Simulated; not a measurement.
## NaGeH3 (model cell, started as cubic perovskite with Ge in the octahedra), mode at q = (0, 0, -0.5) of 1337.7i cm⁻¹, pattern of space group no. 51: energy from the parent against largest atomic shift, fitted and tested on a withheld row

System: NaGeH3 (model cell, started as cubic perovskite with Ge in the octahedra), mode at q = (0, 0, -0.5) of 1337.7i cm⁻¹, pattern of space group no. 51, 2 Na, 2 Ge and 6 H in the cell. Cell as run: a = 3.923, b = 3.923, c = 7.846 Å, angles 90.0, 90.0, 90.0°, 10 atoms. From the study “NaGeH3 (model cell, started as cubic perovskite with Ge in the octahedra): following an unstable mode”.

Method: DFT PBE, scalar-relativistic, plane waves, PAW. Settings shared by all rows: cutoff 420 eV, Methfessel-Paxton occupations, smearing width 0.2 eV. Each path keeps the symmetry of its pattern, so a lower phase may lie along a pattern not tried. A phonon run warned that its eigensolver left some bands unconverged in a pass. The starting cell was built on a prototype and not taken from a measurement, so the phase need not exist.

Computed values, one withheld:

```
largest atomic shift (Å)  energy from the parent (meV/atom)
                       0                                0.0
                    0.04                               -1.1
                    0.08                               -4.0
                    0.14                               -9.9
                    0.22                              -18.0
                    0.32                                  ?
                    0.45                               -4.0
                     0.6                               91.8
```

Q: Choose a law, fit it, and give the withheld energy from the parent (largest atomic shift = 0.32 Å).

**Law.** Measured from the parent, where it is zero, the energy is expanded in even powers of the amplitude, as for a mode whose two signs are alike. In symbols, E = c2 u² + c4 u⁴ + c6 u⁶, with energy from the parent in meV/atom.

**Fit.** Least squares on 6 rows gives c2 = -518.493, c4 = 2869.86 and c6 = -2003.68.

```csv
largest atomic shift (Å),computed,fit,computed − fit
0.04,-1.1,-0.82,-0.28
0.08,-4.0,-3.20,-0.80
0.14,-9.9,-9.08,-0.82
0.22,-18.0,-18.60,0.60
0.45,-4.0,-3.95,-0.05
0.6,91.8,91.79,0.01
```

The quadratic term is negative, so the parent is unstable along this mode; the fit's minimum lies at u = 0.318 Å, 25.2 meV/atom down.

**Prediction.** At largest atomic shift = 0.32 Å the law predicts -25.15 meV/atom. The computed value is -22.7 meV/atom, 2.45 above the prediction (9.8 % of it). The row lies between fitted rows, so this is an interpolation. The miss is 4.5 times the rms residual of the fit, 0.54.

So the prediction fails: the law follows the fitted rows but not this one.

Measured cost of this study's runs, whether or not they are used above (PBE, NaGeH3, cutoff 420 eV), all on 8 threads of Arm Neoverse V2, shared host:

| run | atoms | k-mesh | q-mesh | runs | wall time |
| --- | --- | --- | --- | --- | --- |
| SCF | 5 | 4×4×4 | – | 1 | 0.32 s |
| cell relaxation | 5 | 8×8×8 to 12×12×12 | – | 3 | 1.6 to 4 s each |
| DFPT phonons | 5 | 12×12×12 | various | 2 | 20 s to 8.6 min each |
| SCF | 10 | 10×6×6 to 10×10×6 | – | 25 | 1.5 to 4.8 s each |
| cell relaxation | 10 | 6×6×4 to 10×10×6 | – | 4 | 11 to 87 s each |
| DFPT phonons | 10 | 6×6×4 to 8×8×8 | – | 2 | 1.8 min each |
| SCF | 20 | 10×6×6 | – | 8 | 7.5 to 11 s each |
| cell relaxation | 20 | 10×6×6 | – | 1 | 2.1 min |

[Logs are printed without paths, hosts, clocks, repeated set-up lines and the standing remarks that a program may print on its own settings, such as how far it seeks lower states.]

[Hosts, paths, dates, database ids (printed as entryN), source tags and the programs' standing remarks are cut or masked in the printed files.]
